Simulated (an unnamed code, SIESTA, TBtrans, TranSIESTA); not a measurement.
# Ni chain with one bond drawn out by 0.9 Å: electron transport, part 2 of 4

Which level of theory is enough for the transmission of Ni chain with one bond drawn out by 0.9 Å? The current runs along the third cell vector; the first and last atoms are layers of the leads.

SIESTA 5.4.2, TranSIESTA 5.4.2, TBtrans 5.4.2 and the unnamed code; PBE, numerical atomic orbitals (DZP), PseudoDojo norm-conserving files converted to PSML; other levels are named step by step (the session's first sound run).

So far. Step 2 (One principal layer of the lead): SIESTA lists orbital radii in bohr. The longest on the lead's atoms, 6.17 bohr, is 3.26 Å, so two such orbitals overlap up to 6.53 Å; the nearest atoms of layers two apart are 10.80 Å apart. The projectors of the pseudopotentials let the Hamiltonian reach a little farther than the overlap. Step 3 (The junction at zero bias, case PBE, DZP): The open region is not held to a fixed charge; it ends 0.0035 electron over neutrality, which is small.

## Step 4: Transmission at zero bias, case PBE, DZP

This step: PBE, numerical atomic orbitals (DZP), PseudoDojo norm-conserving files converted to PSML; open system by non-equilibrium Green functions (TBtrans 5.4.2).

With the Hamiltonian fixed, the transmission follows on an energy grid along the real axis; no further self-consistency is needed.

The input, TBT.fdf:

```
TS.Voltage 0 eV
%block TBT.k
  1 0 0 0.0
  0 1 0 0.0
  0 0 1 0.0
%endblock TBT.k
%block TBT.Contour.line
  from -2.0125 eV to 2.0125 eV
  delta 0.025 eV
  method mid-rule
%endblock TBT.Contour.line
TBT.T.Bulk true
TBT.DOS.Gf true
TBT.T.Eig 3
TBT.Elecs.Eta 0.0001 eV
TBT.DOS.A true
TBT.Current.Orb true
%include DEV.fdf
```

Started as:

```sh
$ OMP_NUM_THREADS=1 mpirun -n 4 tbtrans TBT.fdf > dzp.tbt0.out
```

Numbers of over 12 decimals in the logs are rounded to 6 here.

What it wrote:

```text
[set-up: chosen lines alone; mixer, timer, moment and ruler lines and repeats of a warning are left out throughout]
                           *  WELCOME TO TBtrans  *
reinit: Reading from file TBT.fdf
reinit: System Label: DEV
tbt: Number of transport k-points = 1
tbt: Electronic temperature (reference)             =  300.0000 K
tbt: No applied bias
tbt:           >> Electrodes <<
tbt: >> Left
tbt:   Chemical shift                               =    0.000000 eV
tbt:   Electronic temperature                       =  300.000000 K
tbt:   Electrode self-energy imaginary Eta          =  0.1000E-03 eV
tbt: >> Right
tbt:   Chemical shift                               =    0.000000 eV
tbt:   Electronic temperature                       =  300.000000 K
tbt:   Electrode self-energy imaginary Eta          =  0.1000E-03 eV
ts:              >> TBtrans contour <<
 Left principal cell is perfect!
 Right principal cell is perfect!
Region (4): [A]-device
  [ 5 -- 8 ]
  [ 1 -- 4 ]
  [ 5 -- 6 ]
  [ 9 -- 12 ]
  [ 7 -- 8 ]
Region (3): [TRI] device region
tbt: Estimated file size of DEV.TBT_UP.nc: 2.536 MB
[...]
Currents (ensure entire Fermi function window):
Left -> Right, V [V] / I [A]:  0.00000     V /  0.00000     A
Left -> Right, V [V] / P [W]:  0.00000     V /  0.00000     W
[...]
tbt: Estimated file size of DEV.TBT_DN.nc: 2.536 MB
[...]
Currents (ensure entire Fermi function window):
Left -> Right, V [V] / I [A]:  0.00000     V /  0.00000     A
Left -> Right, V [V] / P [W]:  0.00000     V /  0.00000     W
```

This step gave:

```yaml
transmission_of_spin_up: 0.9219
transmission_of_spin_down: 1.267
open_channels_spin_up: 0.9998
open_channels_spin_down: 5.986
conductance: 1.092 G₀
thermopower: -1.712 μV/K
```

Each spin. Table of transmission by energy, zero at the Fermi level:

```csv
energy (eV),up,down
-2.000,0.789,0.480
-1.900,0.807,0.511
-1.800,0.842,0.545
-1.700,0.894,0.641
-1.600,0.960,0.679
-1.500,1.03,0.733
-1.400,1.11,0.723
-1.375,1.15,0.722
-1.300,1.12,0.723
-1.200,1.10,0.730
-1.100,1.06,0.741
-1.000,0.989,0.757
-0.900,0.923,0.777
-0.800,0.860,0.803
-0.700,0.841,0.836
-0.600,0.857,0.878
-0.500,0.871,0.930
-0.400,0.883,0.993
-0.300,0.894,1.06
-0.200,0.904,1.14
-0.100,0.913,1.21
0.000,0.922,1.27
0.100,0.930,1.29
0.150,0.934,1.30
0.200,0.938,1.30
0.300,0.945,1.26
0.400,0.951,1.20
0.500,0.958,1.09
0.600,0.964,0.940
0.700,0.970,0.948
0.800,0.975,0.955
0.900,0.980,0.962
1.000,0.984,0.969
1.100,0.988,0.975
1.200,0.992,0.981
1.300,0.995,0.986
1.400,0.997,0.991
1.500,0.999,0.995
1.600,1.000,0.997
1.700,1.000,0.999
1.800,0.999,1.000
1.900,0.997,0.999
2.000,0.994,0.997
```

Mulliken DOS an atom, spin up over height of the atomic layer and energy from the Fermi level.

Ten even steps from '0' (0.1 states/eV) to '9' (5.9 states/eV), each cell a mean:
```
0000
0000
0000
0000
0000
0000
0000
0000
0000
0000
0000
0000
0000
0000
0000
1001
3223
2332
3993
1331
0330
1221
```
Columns: height of the atomic layer (Å) from 9.72 to 17.1 (not evenly spaced); rows upwards: energy from the Fermi level (eV) from -2 to 2.

Mulliken DOS an atom, spin down over height of the atomic layer and energy from the Fermi level.

Values in states/eV, 22 rows by 4 columns, each cell a mean:
```
0.08 0.12 0.12 0.08
0.08 0.12 0.12 0.08
0.08 0.11 0.11 0.08
0.08 0.11 0.11 0.08
0.08 0.11 0.11 0.08
0.08 0.12 0.12 0.08
0.08 0.12 0.12 0.08
0.20 0.19 0.19 0.20
1.09 0.75 0.75 1.09
1.91 1.37 1.37 1.91
2.34 3.32 3.32 2.34
3.97 3.81 3.81 3.97
1.67 2.04 2.04 1.67
0.33 1.83 1.83 0.33
0.34 1.81 1.81 0.34
0.52 1.51 1.51 0.52
0.92 1.35 1.35 0.92
1.47 1.22 1.22 1.47
2.18 1.10 1.10 2.18
2.54 0.90 0.90 2.54
2.27 0.60 0.60 2.27
0.11 0.16 0.16 0.11
```
Columns: height of the atomic layer (Å) from 9.72 to 17.1 (not evenly spaced); rows upwards: energy from the Fermi level (eV) from -2 to 2.

Each spin. Open channels of the lead against energy, zero at the Fermi level:

```csv
energy (eV),up,down
-2.000,4.00,1.000
-1.900,4.00,1.000
-1.800,4.00,1.000
-1.700,4.00,3.00
-1.600,5.93,3.00
-1.500,5.99,4.00
-1.400,5.99,4.00
-1.300,5.99,4.00
-1.200,4.00,4.00
-1.100,4.00,4.00
-1.000,4.00,4.00
-0.900,4.00,4.00
-0.800,3.00,4.00
-0.700,1.000,4.00
-0.600,1.000,4.00
-0.500,1.000,4.00
-0.400,1.000,4.00
-0.300,1.000,5.98
-0.200,1.000,5.99
-0.100,1.000,5.99
0.000,1.000,5.99
0.100,1.000,4.00
0.200,1.000,4.00
0.300,1.000,4.00
0.400,1.000,4.00
0.500,1.000,3.00
0.600,1.000,1.000
0.700,1.000,1.000
0.800,1.000,1.000
0.900,1.000,1.000
1.000,1.000,1.000
1.100,1.000,1.000
1.200,1.000,1.000
1.300,1.000,1.000
1.400,1.000,1.000
1.500,1.000,1.000
1.600,1.000,1.000
1.700,1.000,1.000
1.800,1.000,1.000
1.900,1.000,1.000
2.000,1.000,1.000
```

Table of eigenchannel transmission by energy, zero at the Fermi level:

```csv
energy (eV),channel 1 up,channel 2 up,channel 3 up,channel 1 down,channel 2 down,channel 3 down
-2.000,0.762,0.0113,0.0113,0.480,1.3e-11,1.3e-11
-1.800,0.755,0.0378,0.0378,0.545,5.0e-7,5.0e-7
-1.600,0.756,0.0889,0.0889,0.648,0.0154,0.0154
-1.400,0.752,0.141,0.141,0.711,0.00537,0.00537
-1.200,0.750,0.144,0.144,0.728,9.8e-4,9.8e-4
-1.000,0.782,0.0913,0.0913,0.755,0.00151,2.8e-4
-0.800,0.823,0.0182,0.0182,0.784,0.00633,0.00614
-0.600,0.857,1.5e-10,1.5e-10,0.813,0.0243,0.0243
-0.400,0.883,1.2e-11,1.2e-11,0.840,0.0594,0.0594
-0.200,0.904,3.0e-12,2.9e-12,0.866,0.106,0.106
0.000,0.922,2.9e-12,1.2e-12,0.889,0.147,0.147
0.200,0.938,2.8e-12,6.6e-13,0.910,0.161,0.161
0.400,0.951,2.8e-12,4.9e-13,0.930,0.126,0.126
0.600,0.964,2.7e-12,4.5e-13,0.940,1.5e-7,1.5e-7
0.800,0.975,2.6e-12,5.1e-13,0.955,2.5e-10,2.5e-10
1.000,0.984,2.5e-12,7.2e-13,0.969,4.6e-11,4.6e-11
1.200,0.992,2.5e-12,1.2e-12,0.981,2.1e-11,2.1e-11
1.400,0.997,2.7e-12,2.7e-12,0.991,1.7e-11,1.7e-11
1.600,1.000,7.9e-12,7.9e-12,0.997,2.1e-11,2.1e-11
1.800,0.999,3.5e-11,3.5e-11,1.000,4.0e-11,4.0e-11
2.000,0.994,3.5e-10,3.5e-10,0.997,1.4e-10,1.4e-10
```

The conductance is 1.09 G0. The largest eigenchannels at the Fermi level pass 0.92, 0.89, 0.15 and 0.15. The density of states has a one-point peak at +0.15 eV that leaves no mark in T(E): a state that the leads don't reach. Once a bias window covers it, its filling is not fixed by the method. By hand: With G0 = 2e²/h = 77.48 µS, G = 1.09 × 77.48 µS = 84.6 µS, a resistance of 11.8 kΩ. Mott's formula S = −(π²k²T/3e) d ln T/dE has the factor 7.33 µV/K × eV at 300 K; T(−0.05 eV) = 2.156 and T(+0.05 eV) = 2.208 give a slope of 0.235 per eV and S ≈ -1.72 µV/K, against -1.71 from the full integral.

## Step 5: The same cell by plane waves

This step: PBE, plane waves with PAW; transmission by layers (unnamed code).

Plane waves have no basis tied to the atoms, so this run checks the orbital bases from outside. It uses PAW potentials and a periodic cell whose end atoms stand for the leads. Level: PBE, plane waves with PAW; transmission by layers.

The input, input.yaml:

```yaml
crystal:
  lattice:
    - [9.0, 0.0, 0.0]
    - [0.0, 9.0, 0.0]
    - [0.0, 0.0, 26.82]
  atoms:
    - { symbol: Ni, position: [0.5, 0.5, 0.0402684564], spin: 1.0 }
    - { symbol: Ni, position: [0.5, 0.5, 0.1208053691], spin: 1.0 }
    - { symbol: Ni, position: [0.5, 0.5, 0.2013422819], spin: 1.0 }
    - { symbol: Ni, position: [0.5, 0.5, 0.2818791946], spin: 1.0 }
    - { symbol: Ni, position: [0.5, 0.5, 0.3624161074], spin: 1.0 }
    - { symbol: Ni, position: [0.5, 0.5, 0.4429530201], spin: 1.0 }
    - { symbol: Ni, position: [0.5, 0.5, 0.5570469799], spin: 1.0 }
    - { symbol: Ni, position: [0.5, 0.5, 0.6375838926], spin: 1.0 }
    - { symbol: Ni, position: [0.5, 0.5, 0.7181208054], spin: 1.0 }
    - { symbol: Ni, position: [0.5, 0.5, 0.7986577181], spin: 1.0 }
    - { symbol: Ni, position: [0.5, 0.5, 0.8791946309], spin: 1.0 }
    - { symbol: Ni, position: [0.5, 0.5, 0.9597315436], spin: 1.0 }
magnetization:
  spin_polarized: true
kpoints:
  mp_grid: { grid: [1, 1, 3] }
hamiltonian:
  xc: pbe
scf:
  occupations: { method: fermi_dirac, width: 0.05 }
output:
  transmission:
    leads: [[0, 1]]
    e_range: [-2.0, 2.0]
    de: 0.05
    kmesh: [1, 1]
    reduced_basis: true
  write_potential: true
  write_density: true
  volumetric_format: npy
```

Started as:

```sh
$ dft run input.yaml --threads 4 --pin off --max-ram 7168MiB --backend cpu --events-out ev --progress --plain --runs-dir out
```

What it wrote:

```text
Engine: dft, aarch64-unknown-linux-gnu
Pseudopotentials: kind: paw
Pseudopotential: Ni, paw, valence charge 18, recommended cutoff 420 eV (normal), Ni.paw
Functional definition: PBE
  parameter kappa = 0.804
  parameter beta = 0.066725
  exchange = pbe_x(kappa = kappa, mu = beta*pi^2/3)
  correlation = pbe_c(beta = beta)
Crystal: 12 atoms, lattice volume = 2172.420 Å³
Basis set: ecut = 420 eV, 42421 PW (Γ)
Bands: 137, of which v1, the nominal top of the filled ones, is band 108 counted from 1 (107 counted from 0)
Symmetry: 16 space group operations
Space group: P4/mmm (ITA 123), of the structure as read, at distance tolerance 1.3e-4 Å
Magnetic group: BNS 123.339 (UNI 999), of the structure as read, at distance tolerance 1.3e-4 Å
k-points: 2 of 3
Non-local potential: Ni, projectors of the file, l = 0: 3, l = 1: 2, l = 2: 3, l = 3: 1
PAW form: soft (Blöchl's): semilocal exchange-correlation on the pseudo side does not see the compensation charge
PAW one-centre angular grid: Ni, 590 points (default); XC on 64 Gauss nodes
Initial density: superposition of atomic densities (neutral atoms: chi_scale 0, normalization atom)
Starting moments: Σ|m| = 12 μB on 12 of 12 sites
Initial wavefunctions: pseudopotential atomic-orbital guess
Functional: x = pbe(κ = 0.804, μ = 0.219515), c = pbe(β = 0.066725)
SCF iter   1: F=—  HF=-70027.281050 eV  |F-HF|=—  |Δ(HF+E_count)|=         —  Δρ=2.91e-2 (↑2.91e-2 ↓9.26e-3)  dr2=2.25e1  dr2_m=3.42e0  M=15.407 μB ∫|m|=15.538 μB  β_m=0.30  ethr=3.10e-3  ⟨swp⟩=7.5  Hψ=2322  notcnv=0  defer=18
Mixer restart at iter 1: flushing history
preconditioner: auto → LDOS  [metal: Δε(μ)=0.032 eV  Ē_g=4.158 eV  σ=0.050 eV  W_gap=0.16  n_scr=242 (ndim 8)  ℏωp=8.7 eV  f_vac=0.772  D(μ)=56.50/eV (n_scr^D=366)]
spin=Collinear: LDOS preconditioning applied to the charge; magnetization (m = ρ↑ − ρ↓) channel mixes plain (no charge-response kernel on spin).
SCF iter   2: F=—  HF=-70032.721248 eV  |F-HF|=—  |Δ(HF+E_count)|=    5.44e0  Δρ=1.62e-2 (↑1.62e-2 ↓7.56e-3)  dr2=5.32e0  dr2_m=2.05e0  M=15.658 μB ∫|m|=15.877 μB  β_m=0.48  ethr=3.10e-3  ⟨swp⟩=3.0  Hψ=1023  notcnv=0  defer=48
SCF iter   3: F=—  HF=-70040.260076 eV  |F-HF|=—  |Δ(HF+E_count)|=    7.54e0  Δρ=3.94e-3 (↑3.67e-3 ↓3.94e-3)  dr2=7.77e-1  dr2_m=5.07e-2  M=14.787 μB ∫|m|=15.188 μB  β_m=0.54  ethr=2.46e-3  ⟨swp⟩=3.0  Hψ=903  notcnv=0  defer=46
SCF iter   4: F=—  HF=-70042.069607 eV  |F-HF|=—  |Δ(HF+E_count)|=    1.81e0  Δρ=2.91e-3 (↑1.55e-3 ↓2.91e-3)  dr2=4.58e-2  dr2_m=8.45e-2  M=14.154 μB ∫|m|=14.753 μB  β_m=0.77  ethr=3.60e-4  ⟨swp⟩=3.0  Hψ=1018  notcnv=0  defer=54
SCF iter   5: F=—  HF=-70042.511293 eV  |F-HF|=—  |Δ(HF+E_count)|=   4.42e-1  Δρ=2.01e-3 (↑7.26e-4 ↓2.01e-3)  dr2=7.30e-2  dr2_m=2.24e-2  M=13.975 μB ∫|m|=14.461 μB  β_m=0.86  ethr=2.12e-5  ⟨swp⟩=2.8  Hψ=992  notcnv=0  defer=54
SCF iter   6: F=—  HF=-70042.550885 eV  |F-HF|=—  |Δ(HF+E_count)|=   3.96e-2  Δρ=1.33e-3 (↑2.98e-4 ↓1.33e-3)  dr2=3.52e-2  dr2_m=8.04e-3  M=13.932 μB ∫|m|=14.380 μB  β_m=0.71  ethr=2.12e-5  ⟨swp⟩=2.2  Hψ=1018  notcnv=0  defer=54
SCF iter   7: F=—  HF=-70042.548940 eV  |F-HF|=—  |Δ(HF+E_count)|=   1.94e-3  Δρ=2.08e-4 (↑1.58e-4 ↓2.08e-4)  dr2=4.39e-4  dr2_m=5.38e-4  M=13.931 μB ∫|m|=14.374 μB  β_m=0.84  ethr=1.63e-5  ⟨swp⟩=2.0  Hψ=860  notcnv=0  defer=54
SCF iter   8: F=—  HF=-70042.551255 eV  |F-HF|=—  |Δ(HF+E_count)|=   2.32e-3  Δρ=1.89e-4 (↑5.10e-5 ↓1.89e-4)  dr2=3.24e-4  dr2_m=2.11e-4  M=13.951 μB ∫|m|=14.388 μB  β_m=0.92  ethr=2.03e-7  ⟨swp⟩=2.0  Hψ=950  notcnv=0  defer=54
SCF iter   9: F=—  HF=-70042.551614 eV  |F-HF|=—  |Δ(HF+E_count)|=   3.59e-4  Δρ=2.42e-4 (↑2.48e-5 ↓2.42e-4)  dr2=2.21e-4  dr2_m=2.98e-4  M=13.955 μB ∫|m|=14.391 μB  β_m=0.48  ethr=1.50e-7  ⟨swp⟩=2.0  Hψ=877  notcnv=0  defer=54
[...]
SCF iter  38: F=-70042.620922 eV  HF=-70042.620922 eV  |F-HF|=2.81e-8  |Δ(HF+E_count)|=   7.28e-8  Δρ=1.58e-6 (↑5.65e-7 ↓1.58e-6)  dr2=3.97e-8  dr2_m=9.61e-9  M=13.977 μB ∫|m|=14.464 μB  β_m=0.96  ethr=4.57e-11  ⟨swp⟩=2.0  Hψ=898  notcnv=0  defer=54
SCF iter  39: F=-70042.620922 eV  HF=-70042.620922 eV  |F-HF|=2.35e-8  |Δ(HF+E_count)|=   1.23e-8  Δρ=1.06e-6 (↑4.94e-7 ↓1.06e-6)  dr2=2.55e-8  dr2_m=3.17e-9  M=13.977 μB ∫|m|=14.464 μB  β_m=0.94  ethr=1.84e-11  ⟨swp⟩=2.0  Hψ=918  notcnv=0  defer=54
SCF iter  40: F=-70042.620922 eV  HF=-70042.620922 eV  |F-HF|=2.68e-8  |Δ(HF+E_count)|=  3.78e-10  Δρ=1.18e-6 (↑2.37e-7 ↓1.18e-6)  dr2=2.93e-8  dr2_m=6.30e-9  M=13.977 μB ∫|m|=14.464 μB  ethr=1.18e-11  ⟨swp⟩=25.2  Hψ=2691  notcnv=0
SCF 1 converged in 40 iterations: F = -70042.620922 eV  dr2 = 2.93e-8
[...]
transmission: 68 of 408 steps passed
transmission: 102 of 408 steps passed
[...]
transmission: 408 of 408 steps passed
Symmetry: 8 space group operations
[...]
Starting moments: Σ|m| = 12 μB on 12 of 12 sites; this step starts from the density that it was given
[...]
spin=Collinear: LDOS preconditioning applied to the charge; magnetization (m = ρ↑ − ρ↓) channel mixes plain (no charge-response kernel on spin).
[...]
```

Run time: 8.4 min. Hardware: 4 threads; peak memory 5 GiB.

The run was cut off at its time limit.

The time given ran out before the run ended, so this step gives no result.

## Step 6: The junction at zero bias, case basis TZP, energy shift 0.002 Ry

This step: PBE, numerical atomic orbitals (TZP), PseudoDojo norm-conserving files converted to PSML; open system by non-equilibrium Green functions (TranSIESTA 5.4.2).

Changed here: basis TZP, energy shift 0.002 Ry. A smaller basis is cheaper as a rule and a larger one more complete; the conductance shows what that is worth. The electrode was run again at this level first.

The input, DEV.fdf:

```
SystemLabel DEV
NumberOfAtoms 12
NumberOfSpecies 1
%block ChemicalSpeciesLabel
  1 28 Ni
%endblock ChemicalSpeciesLabel
LatticeConstant 1.0 Ang
%block LatticeVectors
  9.000000 0.000000 0.000000
  0.000000 9.000000 0.000000
  0.000000 0.000000 26.820000
%endblock LatticeVectors
AtomicCoordinatesFormat Ang
%block AtomicCoordinatesAndAtomicSpecies
  4.500000 4.500000 1.080000 1
  4.500000 4.500000 3.240000 1
  4.500000 4.500000 5.400000 1
  4.500000 4.500000 7.560000 1
  4.500000 4.500000 9.720000 1
  4.500000 4.500000 11.880000 1
  4.500000 4.500000 14.940000 1
  4.500000 4.500000 17.100000 1
  4.500000 4.500000 19.260000 1
  4.500000 4.500000 21.420000 1
  4.500000 4.500000 23.580000 1
  4.500000 4.500000 25.740000 1
%endblock AtomicCoordinatesAndAtomicSpecies
%block DM.InitSpin
  1 1.00
  2 1.00
  3 1.00
  4 1.00
  5 1.00
  6 1.00
  7 1.00
  8 1.00
  9 1.00
  10 1.00
  11 1.00
  12 1.00
%endblock DM.InitSpin
XC.Functional GGA
XC.Authors PBE
PAO.BasisSize TZP
PAO.EnergyShift 0.002 Ry
PAO.SplitNorm 0.15
Mesh.Cutoff 300 Ry
ElectronicTemperature 300 K
Spin polarized
MaxSCFIterations 200
SCF.MustConverge true
SCF.DM.Tolerance 0.002
SCF.H.Tolerance 0.03 eV
TS.SCF.DM.Tolerance 0.0001
TS.SCF.H.Tolerance 2.205e-04 Ry
SCF.Mixer.Method Pulay
SCF.Mixer.Weight 0.05
SCF.Mixer.History 10
WriteMullikenPop 1
%block kgrid.MonkhorstPack
  1 0 0 0.0
  0 1 0 0.0
  0 0 6 0.0
%endblock kgrid.MonkhorstPack
%block TS.Elecs
  Left
  Right
%endblock TS.Elecs
%block TS.Elec.Left
  HS ELEC.TSHS
  DM-init bulk
  chemical-potential Left
  semi-inf-direction -A3
  electrode-position 1
  bulk true
  Eta 0.0001 eV
  Out-of-core true
  tbt.Out-of-core false
%endblock TS.Elec.Left
%block TS.Elec.Right
  HS ELEC.TSHS
  DM-init bulk
  chemical-potential Right
  semi-inf-direction +A3
  electrode-position end -1
  bulk true
  Eta 0.0001 eV
  Out-of-core true
  tbt.Out-of-core false
%endblock TS.Elec.Right
%block TS.ChemPots
  Left
  Right
%endblock TS.ChemPots
%block TS.ChemPot.Left
  mu V/2
  contour.eq
    begin
      C-Left
      T-Left
    end
%endblock TS.ChemPot.Left
%block TS.Contour.C-Left
  part circle
  from -130.0 eV + V/2 to -10 kT + V/2
  points 40
  method g-legendre
%endblock TS.Contour.C-Left
%block TS.Contour.T-Left
  part tail
  from prev to inf
  points 10
  method g-fermi
%endblock TS.Contour.T-Left
%block TS.ChemPot.Right
  mu -V/2
  contour.eq
    begin
      C-Right
      T-Right
    end
%endblock TS.ChemPot.Right
%block TS.Contour.C-Right
  part circle
  from -130.0 eV - V/2 to -10 kT - V/2
  points 40
  method g-legendre
%endblock TS.Contour.C-Right
%block TS.Contour.T-Right
  part tail
  from prev to inf
  points 10
  method g-fermi
%endblock TS.Contour.T-Right
TS.Elecs.Neglect.Principal true
TS.Contours.Eq.Pole 2.5 eV
%block TS.Contours.nEq
  neq
%endblock TS.Contours.nEq
%block TS.Contour.nEq.neq
  part line
  from -|V|/2 - 5 kT to |V|/2 + 5 kT
  delta 0.02 eV
  method mid-rule
%endblock TS.Contour.nEq.neq
SaveElectrostaticPotential true
DM.UseSaveDM true
SolutionMethod transiesta
TS.Voltage 0 eV
TS.SCF.dQ.Converge false
TS.Contours.nEq.Eta 0.005 eV
```

Started as:

```sh
$ OMP_NUM_THREADS=1 mpirun -n 4 siesta DEV.fdf > long.scf0.out
```

What it wrote:

```text
[...]
initatomlists: Number of atoms, orbitals, and projectors:     12   300   216
siesta: k-grid: Number of k-points = 4
ts: Voltage                                         =    0.0000 Volts
Attempting to read DM, EDM from TSDE file... Failed...
Attempting to read DM from file... Failed...
InitMesh: MESH = 96 x 96 x 288 = 2654208
[...]
iscf     Eharris(eV)        E_KS(eV)     FreeEng(eV)     dDmax    Ef(eV) dHmax(eV)
[...]
ts-scf:   50   -66237.552461   -66237.552389   -66237.552389  0.000167 -4.591832  0.000912
[...]
ts-q:    71.186    71.212     0.801    71.212     0.801 -0.111E-02  0.142E+02
ts-scf:   53   -66237.550900   -66237.551513   -66237.551513  0.000053 -4.591832  0.000713
[...]
SCF Convergence by DM+H criterion
max |DM_out - DM_in|         :     0.0000534240
max |H_out - H_in|      (eV) :     0.0007127268
     Q(TS) - Q(dev)          :    -0.0011054291
SCF cycle converged after 53 iterations
Total charge                  [Q]  :    115.07542    100.92347    215.99889
Excess charge                [dQ]  : -1.10543E-03
siesta:         Total =  -54744.729676
siesta:         Fermi =      -4.591832
dhscf: Vacuum level (max, mean) =    0.007165   -0.035279 eV
Job completed
```

Mulliken moment by atom:

```csv
atom,Mulliken moment (μB)
Ni1,1.17
Ni2,1.17
Ni3,1.17
Ni4,1.16
Ni5,1.19
Ni6,1.22
Ni7,1.22
Ni8,1.19
Ni9,1.16
Ni10,1.17
Ni11,1.17
Ni12,1.17
```

The open region is not held to a fixed charge; it ends 0.0011 electron under neutrality, which is small.

[end of part 2 of 4]

[Logs are printed without paths, hosts, clocks, repeated set-up lines and the standing remarks that a program may print on its own settings, such as how far it seeks lower states.]

[Hosts, paths, dates, database ids (printed as entryN), source tags and the programs' standing remarks are cut or masked in the printed files.]

[The hand estimate by Mott's formula is printed only where it lies within 25 % of the full integral.]
